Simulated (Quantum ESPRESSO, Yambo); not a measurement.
An input for Quantum ESPRESSO 7.5 (BiTeI (2H monolayer (Janus))):

```
&control
  calculation = 'bands'
  prefix = 'x'
  outdir = 'o'
  pseudo_dir = 'pseudo'
/
&system
  ibrav = 0
  nat = 3
  ntyp = 3
  ecutwfc = 88.0
  nbnd = 42
  force_symmorphic = .true.
/
&electrons
  conv_thr = 1e-9
  electron_maxstep = 80
  diago_full_acc = .true.
  diago_thr_init = 5e-6
/
ATOMIC_SPECIES
  Bi 208.98 Bi.upf
  Te 127.6 Te.upf
  I 126.9 I.upf
CELL_PARAMETERS angstrom
  4.3025904603 -0.0000000001 0.0000000000
  -2.1512952301 3.7261526408 0.0000000000
  0.0000000000 0.0000000000 17.0000000000
ATOMIC_POSITIONS crystal
  Bi 0.3333333333 0.6666666667 0.5081145677
  Te 0.6666666667 0.3333333333 0.6154145956
  I 0.6666666667 0.3333333333 0.3764708367
K_POINTS crystal
  25
  0.00000000 0.00000000 0.00000000 1
  0.06250000 0.00000000 0.00000000 1
  0.12500000 0.00000000 0.00000000 1
  0.18750000 0.00000000 0.00000000 1
  0.25000000 0.00000000 0.00000000 1
  0.31250000 0.00000000 0.00000000 1
  0.37500000 0.00000000 0.00000000 1
  0.43750000 0.00000000 0.00000000 1
  0.50000000 0.00000000 0.00000000 1
  0.47916667 0.04166667 0.00000000 1
  0.45833333 0.08333333 0.00000000 1
  0.43750000 0.12500000 0.00000000 1
  0.41666666 0.16666666 0.00000000 1
  0.39583333 0.20833333 0.00000000 1
  0.37500000 0.25000000 0.00000000 1
  0.35416666 0.29166666 0.00000000 1
  0.33333333 0.33333333 0.00000000 1
  0.29166666 0.29166666 0.00000000 1
  0.25000000 0.25000000 0.00000000 1
  0.20833333 0.20833333 0.00000000 1
  0.16666666 0.16666666 0.00000000 1
  0.12500000 0.12500000 0.00000000 1
  0.08333333 0.08333333 0.00000000 1
  0.04166667 0.04166667 0.00000000 1
  0.00000000 0.00000000 0.00000000 1
```

```sh
OMP_NUM_THREADS=1 mpirun -n 4 pw.x -nk 4 -in pw.in > pw.out
```

Question: How long will it take on 4 MPI ranks of Arm Neoverse V1, shared host, and how much memory?

It took 32 s; on shared hardware allow 16 s to 65 s. Peak host memory was 0.95 GiB.

[Paths, hosts, dates, memory and timing lines, banners, echoed tables and standing remarks are left out of the program output.]

[Logs are printed without paths, hosts, clocks, repeated set-up lines and the standing remarks that a program may print on its own settings, such as how far it seeks lower states.]

[Runs of the session that timed out or met a known fault of the program may be left out.]

[Hosts, paths, dates, database ids (printed as entryN), source tags and the programs' standing remarks are cut or masked in the printed files.]
